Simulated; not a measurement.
System: Hf2CO2 (MXene monolayer).

The cell holds 5 atoms: 1 C, 2 Hf and 2 O. Cell: a = 3.275 Å, b = 3.275 Å, c = 32.500 Å, α = 90.0°, β = 90.0°, γ = 120.0°. It derives from C1Hf2O2. Vacuum lies along c.

```
C Hf O
1.0
     3.27457    0.00000    0.00000
    -1.63728    2.83586    0.00000
     0.00000    0.00000   32.50000
C Hf O
1 2 2
Cartesian
  0.0000 0.0000 16.2500
  0.0000 1.8906 17.6289
  1.6373 0.9453 14.8711
  1.6373 0.9453 18.5633
  0.0000 1.8906 13.9367
```

The structure was relaxed with PBE. The runs that relaxed it are not among those shown. Spin-orbit coupling is left out unless a run names it.

Gaps computed with an electronic-structure code without a self-energy: PBE 0.98 eV, PBE+SOC 0.95 eV, HSE06 1.75 eV and PBE0 2.42 eV.

Q: What gap should G0W0 on PBE give (9×9×1 mesh, 445 empty bands, screening to 75 eV, PAW set soft_1 files)?

About 1.91 eV: on its mesh the run moves the gap from 1.02 eV by +0.93 eV, and the mesh misses the edges by 0.04 eV. Among the scalar-relativistic levels given, HSE06 is nearest (−0.16 eV). Bands and cutoff are finite, so the gap is not at the basis limit. The miss can reach some tenths of an eV and take either sign; the mesh is an error of its own. The mesh in the plane is coarse for a sheet; gap and any exciton binding can still move on denser ones. The many-body steps are scalar-relativistic: spin-orbit coupling is not in them.

Wall times in the study that this comes from, which may hold more runs than are used here (Hf2CO2, 5 atoms), all on 1 × NVIDIA H100 80GB HBM3 (shared by up to 6 runs) with 2 threads of AMD EPYC 7R13 (Zen 3), shared host:

| run | level | k-mesh | cutoff | empty bands | screening cutoff | frequencies | runs | wall time |
| --- | --- | --- | --- | --- | --- | --- | --- | --- |
| cell relaxation | PBE | 9×9×1 | 420 eV | – | – | – | 1 | 22 s |
| SCF and bands | PBE | 6×6×1 | 420 eV | – | – | – | 1 | 13 s |
| G0W0 | PBE | 3×3×1 to 12×12×1 | 420 eV | 73 to 817 | 22.5 eV to 112.5 eV | contour deformation; plasmon pole | 9 | 7.8 s to 2.7 min each |
| SCF and bands | HSE06 | 6×6×1 | 420 eV | – | – | – | 1 | 23 s |
| SCF and bands | PBE, spin-orbit | 9×9×1 | 420 eV | – | – | – | 1 | 10 s |
| SCF and bands | r2SCAN | 9×9×1 | 500 eV | – | – | – | 1 | 11 s |
| G0W0 | HSE06 | 9×9×1 | 420 eV | 206 | 45 eV | contour deformation | 1 | 95 s |
| G0W0 (altered settings) | PBE | 6×6×1 | 420 eV | 131 | 45 eV | contour deformation | 1 | 7.3 s |
| SCF and optical response | PBE | 18×18×1 | 420 eV | – | – | – | 1 | 41 s |
| SCF and bands | PBE0 | 6×6×1 | 420 eV | – | – | – | 1 | 17 s |

[Paths, hosts, dates, memory and timing lines, banners, echoed tables and standing remarks are left out of the program output.]

[Logs are printed without paths, hosts, clocks, repeated set-up lines and the standing remarks that a program may print on its own settings, such as how far it seeks lower states.]

[Runs of the session that timed out or met a known fault of the program may be left out.]

[Cells called generated may have been cut or substituted from an entry of the Crystallography Open Database or the Materials Project.]

[Hosts, paths, dates, database ids (printed as entryN), source tags and the programs' standing remarks are cut or masked in the printed files.]
